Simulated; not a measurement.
# Simulated STM of Ag(110) with every third atom of each close-packed row removed, part 2 of 3

Aim: Tersoff-Hamann images and vacuum spectra of Ag(110) with every third atom of each close-packed row removed.

Plane-wave DFT, PBEsol, built-in PAW (the session's first sound run).

So far, work function, upper face (eV): step 2 (relaxing the slab) 4.31.

## 3. Images and spectra (continued)

Band density in the cb plane at fractional x = 0.000, with atoms of Ag within 0.2 Å of it.

Values in units of 1e-2 Å⁻³, 12 rows by 16 columns, each cell a mean:
```
0.0 0.0 0.0 0.3 2.0 3.8 1.1 1.7 5.6 1.4 1.8 3.3 1.5 0.2 0.0 0.0
0.0 0.0 0.0 0.2 1.1 1.4 0.9 0.9 1.1 0.9 1.1 1.5 0.7 0.1 0.0 0.0
0.0 0.0 0.0 0.2 1.1 1.5 0.9 0.8 1.4 1.1 0.8 0.6 0.2 0.0 0.0 0.0
0.0 0.0 0.0 0.3 1.5 4.6 1.1 1.1 6.1 1.6 0.6 0.3 0.1 0.0 0.0 0.0
0.0 0.0 0.0 0.3 1.4 3.2 0.9 1.0 4.3 1.4 0.7 0.3 0.1 0.0 0.0 0.0
0.0 0.0 0.0 0.2 1.1 1.5 0.9 0.8 1.2 1.0 0.9 0.8 0.3 0.1 0.0 0.0
0.0 0.0 0.0 0.3 1.3 1.5 0.8 0.9 1.4 0.9 1.2 1.8 0.9 0.1 0.0 0.0
0.0 0.0 0.0 0.3 2.3 5.6 1.6 2.5 8.5 1.8 2.7 4.7 1.7 0.2 0.0 0.0
0.0 0.0 0.0 0.4 2.0 4.0 1.3 2.1 5.4 1.3 2.3 3.5 1.4 0.2 0.0 0.0
0.0 0.0 0.0 0.3 1.4 1.6 0.9 1.0 1.2 0.7 0.7 1.1 0.9 0.2 0.0 0.0
0.0 0.0 0.0 0.3 1.5 1.7 0.9 1.1 1.5 0.8 0.8 1.3 1.0 0.2 0.0 0.0
0.0 0.0 0.0 0.4 2.3 5.8 1.7 2.8 8.2 1.7 3.2 5.0 1.6 0.2 0.0 0.0
```
Columns run along c (16.0 Å, from fractional 0.13 to 0.84 of the cell), rows up along b (8.7 Å). Atoms in or near the plane, at fractional coordinates: Ag at (0.37, 0.00), Ag at (0.37, 0.33), Ag at (0.37, 0.67), Ag at (0.50, 0.00), Ag at (0.50, 0.33), Ag at (0.50, 0.67), Ag at (0.62, 0.00), Ag at (0.62, 0.33).

Band density in the cb plane at fractional x = 0.000, with atoms of Ag within 0.2 Å of it.

Values in Å⁻³, 12 rows by 16 columns, each cell a mean:
```
0.00 0.00 0.00 0.00 0.03 0.07 0.02 0.04 0.11 0.02 0.04 0.06 0.02 0.00 0.00 0.00
0.00 0.00 0.00 0.00 0.02 0.03 0.02 0.02 0.02 0.02 0.02 0.02 0.01 0.00 0.00 0.00
0.00 0.00 0.00 0.00 0.02 0.03 0.02 0.01 0.03 0.02 0.01 0.01 0.00 0.00 0.00 0.00
0.00 0.00 0.00 0.00 0.03 0.09 0.02 0.02 0.13 0.03 0.01 0.00 0.00 0.00 0.00 0.00
0.00 0.00 0.00 0.00 0.02 0.07 0.02 0.02 0.09 0.03 0.01 0.00 0.00 0.00 0.00 0.00
0.00 0.00 0.00 0.00 0.02 0.03 0.02 0.01 0.02 0.02 0.02 0.01 0.00 0.00 0.00 0.00
0.00 0.00 0.00 0.00 0.02 0.03 0.02 0.02 0.03 0.02 0.02 0.03 0.01 0.00 0.00 0.00
0.00 0.00 0.00 0.00 0.03 0.10 0.03 0.05 0.16 0.03 0.05 0.09 0.02 0.00 0.00 0.00
0.00 0.00 0.00 0.00 0.03 0.07 0.02 0.03 0.10 0.02 0.04 0.07 0.02 0.00 0.00 0.00
0.00 0.00 0.00 0.00 0.02 0.03 0.02 0.02 0.02 0.01 0.02 0.02 0.01 0.00 0.00 0.00
0.00 0.00 0.00 0.00 0.02 0.03 0.02 0.02 0.03 0.01 0.02 0.03 0.02 0.00 0.00 0.00
0.00 0.00 0.00 0.00 0.03 0.10 0.03 0.04 0.16 0.03 0.06 0.10 0.02 0.00 0.00 0.00
```
Columns run along c (16.0 Å, from fractional 0.13 to 0.84 of the cell), rows up along b (8.7 Å). Atoms in or near the plane, at fractional coordinates: Ag at (0.37, 0.00), Ag at (0.37, 0.33), Ag at (0.37, 0.67), Ag at (0.50, 0.00), Ag at (0.50, 0.33), Ag at (0.50, 0.67), Ag at (0.62, 0.00), Ag at (0.62, 0.33).

By hand: a state at energy E under a flat barrier decays with κ = 0.512 √(barrier in eV) Å⁻¹. For the window at +0.3 V the mean barrier is 4.27 − (+0.15) = 4.12 eV, so κ = 1.04 Å⁻¹ for states at the zone centre; the fit gives 1.14 Å⁻¹. It is larger, as for states with momentum along the surface, which decay faster.

Over the biases and setpoints the corrugation runs from 0.54 to 1.2 Å.

## 4. Another functional: hamiltonian.xc = "lda"

This step: plane-wave DFT, LDA, built-in PAW; Tersoff-Hamann images, but for the change named below.

The geometry is kept and the functional is LDA; other changes against the main runs: but for the change named below files.

Input file input.yaml:

```yaml
crystal:
  lattice:
    - [4.09, 0.0, 0.0]
    - [0.0, 8.6762002052, 0.0]
    - [0.0, 0.0, 22.7841334701]
  atoms:
    - { symbol: Ag, position: [0.0, 1.7e-09, 0.3730666348] }
    - { symbol: Ag, position: [0.0, 0.3333333317, 0.3730666348] }
    - { symbol: Ag, position: [0.0, 0.6666666667, 0.3730666348] }
    - { symbol: Ag, position: [0.5, 0.1666666667, 0.4365333174] }
    - { symbol: Ag, position: [0.5, 0.5000000017, 0.4365333174] }
    - { symbol: Ag, position: [0.5, 0.8333333317, 0.4365333174] }
    - { symbol: Ag, position: [0.0, -0.0008924542, 0.496802965] }
    - { symbol: Ag, position: [0.0, 0.3342257875, 0.496802965] }
    - { symbol: Ag, position: [0.0, 0.6666666667, 0.5016847946] }
    - { symbol: Ag, position: [0.5, 0.1666666667, 0.5621700303] }
    - { symbol: Ag, position: [0.5, 0.5006320075, 0.5609957159] }
    - { symbol: Ag, position: [0.5, 0.8327013258, 0.5609957159] }
    - { symbol: Ag, position: [0.0, 0.0025820498, 0.6168599755] }
    - { symbol: Ag, position: [0.0, 0.3307512835, 0.6168599755] }
kpoints:
  mp_grid: { grid: [14, 8, 1] }
hamiltonian:
  xc: lda
scf:
  occupations: { method: fermi_dirac, width: 0.05 }
  convergence: { dr2_threshold: 1.0e-09 }
  n_extra_bands: 28
efield:
  axis: 3
  dipole_correction: true
  ramp_position: 0.97
  ramp_width: 0.06
output:
  band_densities: [{ e_range: [-1.0, 0] }, { e_range: [0, 1.0] }]
  write_potential: true
  write_density: true
  volumetric_format: npy
```

The run is started by

```bash
$ dft run input.yaml --threads 4 --pin off --max-ram 12288MiB --backend cpu --events-out ev --progress --plain --runs-dir out
```

It took 1.8 min on 4 threads of AMD EPYC 9R14 (Zen 4), shared host; peak memory 6.1 GiB.

Numbers from this step:

* energy at zero smearing: -104407.4021 eV
* work function, upper face: 4.564 eV
* work function, lower face: 4.602 eV
* dipole along the normal: 0.007564 e·Å
* decay constant at -1 V: 1.204 Å⁻¹
* decay constant at +1 V: 1.143 Å⁻¹
* step between the vacuum levels: -0.03857 eV

Tip height over the top atom over a1 and a2. Constant current at the density 4.953e-04 e/Å^3, sample bias -1 V.

Ten even steps from '0' (1.71 Å) to '9' (2.80 Å), each cell a mean:
```
999999888877777677777888899999
888888877776666666667777888888
777777766665555555556666777777
555555554444444344444445555555
333333333322222222222333333333
111111111111111111111111111111
000000000000000000000000000000
000000000000000000000000000000
111111111111111111111111111111
443333333332222222223333333334
555555554444444444444445555555
777777766665555555556666777777
888888877776666666667777888888
999999888877777777777888899999
999999988887777777778888999999
999999988887777777778888999999
999999988877777777777888999999
999999888877777677777888899999
999999888877777677777888899999
999999988877777777777888999999
999999988887777777778888999999
999999988887777777778888999999
```
Columns: a1 from 0 to 0.967; rows upwards: a2 from 0 to 0.967.

Tip height over the top atom over a1 and a2. Constant current at the density 4.803e-04 e/Å^3, sample bias +1 V.

Ten even steps from '_' (1.73 Å) to '@' (2.80 Å), each cell a mean:
```
@@@@@@@@@@%%%%%%%%%%######################%%%%%%%%%%@@@@@@@@
%%%%%%%%%%%%%%##########**************##########%%%%%%%%%%%%
############************++++++++++++++************##########
++++++++++++++++==============================++++++++++++++
------------------------------------------------------------
........................::::::::::::::......................
____________________......................__________________
__________________..........................________________
....................::::::::::::::::::::::..................
------------------------------------------------------------
++++++++++++++++++==========================++++++++++++++++
##############**********++++++++++++++**********############
%%%%%%%%%%%%%%##########**************##########%%%%%%%%%%%%
@@@@@@@@@@@@%%%%%%%%######################%%%%%%%%@@@@@@@@@@
@@@@@@@@@@@@@@@@%%%%%%%%##############%%%%%%%%@@@@@@@@@@@@@@
@@@@@@@@@@@@@@@@%%%%%%%%##############%%%%%%%%@@@@@@@@@@@@@@
@@@@@@@@@@@@@@%%%%%%%%##################%%%%%%%%@@@@@@@@@@@@
@@@@@@@@@@@@@@%%%%%%%%##################%%%%%%%%@@@@@@@@@@@@
@@@@@@@@@@@@@@%%%%%%%%##################%%%%%%%%@@@@@@@@@@@@
@@@@@@@@@@@@@@%%%%%%%%##################%%%%%%%%@@@@@@@@@@@@
@@@@@@@@@@@@@@@@%%%%%%%%##############%%%%%%%%@@@@@@@@@@@@@@
@@@@@@@@@@@@@@@@%%%%%%%%##############%%%%%%%%@@@@@@@@@@@@@@
```
Columns: a1 from 0 to 0.967; rows upwards: a2 from 0 to 0.967.

The work function comes to 4.56 eV, +0.30 eV from the first level.

## 5. Another functional: hamiltonian.xc = "rpbe"

This step: plane-wave DFT, RPBE, built-in PAW; Tersoff-Hamann images, but for the change named below.

The geometry is kept and the functional is RPBE; other changes against the main runs: but for the change named below files.

input.yaml: that of step 4 with these lines changed.

```diff
@@ -23,3 +23,3 @@
 hamiltonian:
-  xc: lda
+  xc: rpbe
 scf:
```

It took 1.8 min on 4 threads; peak memory 6.2 GiB; 7.1 min of CPU time.

Numbers from this step:

```yaml
energy_at_zero_smearing: -106375.8884 eV
work_function_upper_face: 3.963 eV
work_function_lower_face: 3.993 eV
dipole_along_the_normal: 0.005881 e·Å
decay_constant_at_minus_1_v: 1.115 Å⁻¹
decay_constant_at_plus_1_v: 0.9979 Å⁻¹
step_between_the_vacuum_levels: -0.02999 eV
```

Tip height over the top atom over a1 and a2. Constant current at the density 5.409e-04 e/Å^3, sample bias -1 V.

Ten even steps from '_' (1.68 Å) to '@' (2.82 Å), each cell a mean:
```
@@@@@@@@@@@@%%%%%%%%##########**##########%%%%%%%%@@@@@@@@@@
@@%%%%%%%%%%%%%%########**************########%%%%%%%%%%%%%%
################********++++++++++++++********##############
********++++++++++==========================++++++++++******
========--------------::::::::::::::::::--------------======
............................................................
____________________________________________________________
____________________________________________________________
::::......................................................::
==========--------------::::::::::::::--------------========
********++++++++++++======================++++++++++++******
%%%%############********++++++++++++++********############%%
@@@@%%%%%%%%%%%%########**************########%%%%%%%%%%%%@@
@@@@@@@@@@@@%%%%%%%%######################%%%%%%%%@@@@@@@@@@
@@@@@@@@@@@@@@%%%%%%%%##################%%%%%%%%@@@@@@@@@@@@
@@@@@@@@@@@@@@%%%%%%%%##################%%%%%%%%@@@@@@@@@@@@
@@@@@@@@@@@@%%%%%%%%########******########%%%%%%%%@@@@@@@@@@
@@@@@@@@@@%%%%%%%%########**********########%%%%%%%%@@@@@@@@
@@@@@@@@@@%%%%%%%%########**********########%%%%%%%%@@@@@@@@
@@@@@@@@@@@@%%%%%%%%########******########%%%%%%%%@@@@@@@@@@
@@@@@@@@@@@@@@%%%%%%%%##################%%%%%%%%@@@@@@@@@@@@
@@@@@@@@@@@@@@%%%%%%%%##################%%%%%%%%@@@@@@@@@@@@
```
Columns: a1 from 0 to 0.967; rows upwards: a2 from 0 to 0.967.

Tip height over the top atom over a1 and a2. Constant current at the density 6.443e-04 e/Å^3, sample bias +1 V.

Ten even steps from '0' (1.61 Å) to '9' (2.83 Å), each cell a mean:
```
999999888877777777777888899999
888888877777666666677777888888
777777766666555555566666777777
555555555544444444444555555555
333333333333333333333333333333
111111111222222222222211111111
000000000111111111111100000000
000000000111111111111100000000
111111222222222222222222211111
444433333333333333333333333444
655555555544444444444555555555
777777776666655555666667777777
888888887777666666677778888888
999999888887777777778888899999
999999998888777777788889999999
999999998888777777788889999999
999999988887777777778888999999
999999988887777777778888999999
999999988887777777778888999999
999999998887777777778889999999
999999998888777777788889999999
999999998888777777788889999999
```
Columns: a1 from 0 to 0.967; rows upwards: a2 from 0 to 0.967.

The work function comes to 3.96 eV, -0.30 eV from the first level.

## 6. The same run with other settings

This step: plane-wave DFT, PBEsol, built-in PAW; Tersoff-Hamann images.

A run with a changed input: it repeats the earlier run that gave the images with kpoints.mp_grid.grid from [14, 8, 1] to [4, 2, 1]; its output block differs too.

input.yaml: that of step 5 with these lines changed.

```diff
@@ -21,5 +21,5 @@
 kpoints:
-  mp_grid: { grid: [14, 8, 1] }
+  mp_grid: { grid: [4, 2, 1] }
 hamiltonian:
-  xc: rpbe
+  xc: pbesol
 scf:
```

It took 13 s on 4 threads; peak memory 2.4 GiB.

| quantity | this run | earlier run | difference |
| --- | --- | --- | --- |
| work function, upper face (eV) | 4.430 | 4.265 | 0.16 |
| dipole along the normal (e·Å) | 0.002578 | 0.007320 | -0.0047 |
| decay constant at -1 V (Å⁻¹) | 1.170 | 1.164 | 0.0058 |
| corrugation at -1 V, setpoint from 2.5 Å (Å) | 1.074 | 1.150 | -0.076 |
| decay constant at +1 V (Å⁻¹) | 1.093 | 1.098 | -0.0057 |

What moves beyond 0.01 in its unit (for the dipole 0.5 % and 5e-5 e·Å, for corrugations under 0.1 Å a tenth of their size): dipole along the normal (-0.00474 e·Å), work function, upper face (+0.165 eV) and corrugation at -1 V, setpoint from 2.5 Å (-0.0759 Å).

The change shows in the results, which are not taken further.

[end of part 2 of 3]

[Logs are printed without paths, hosts, clocks, repeated set-up lines and the standing remarks that a program may print on its own settings, such as how far it seeks lower states.]

[Hosts, paths, dates, database ids (printed as entryN), source tags and the programs' standing remarks are cut or masked in the printed files.]
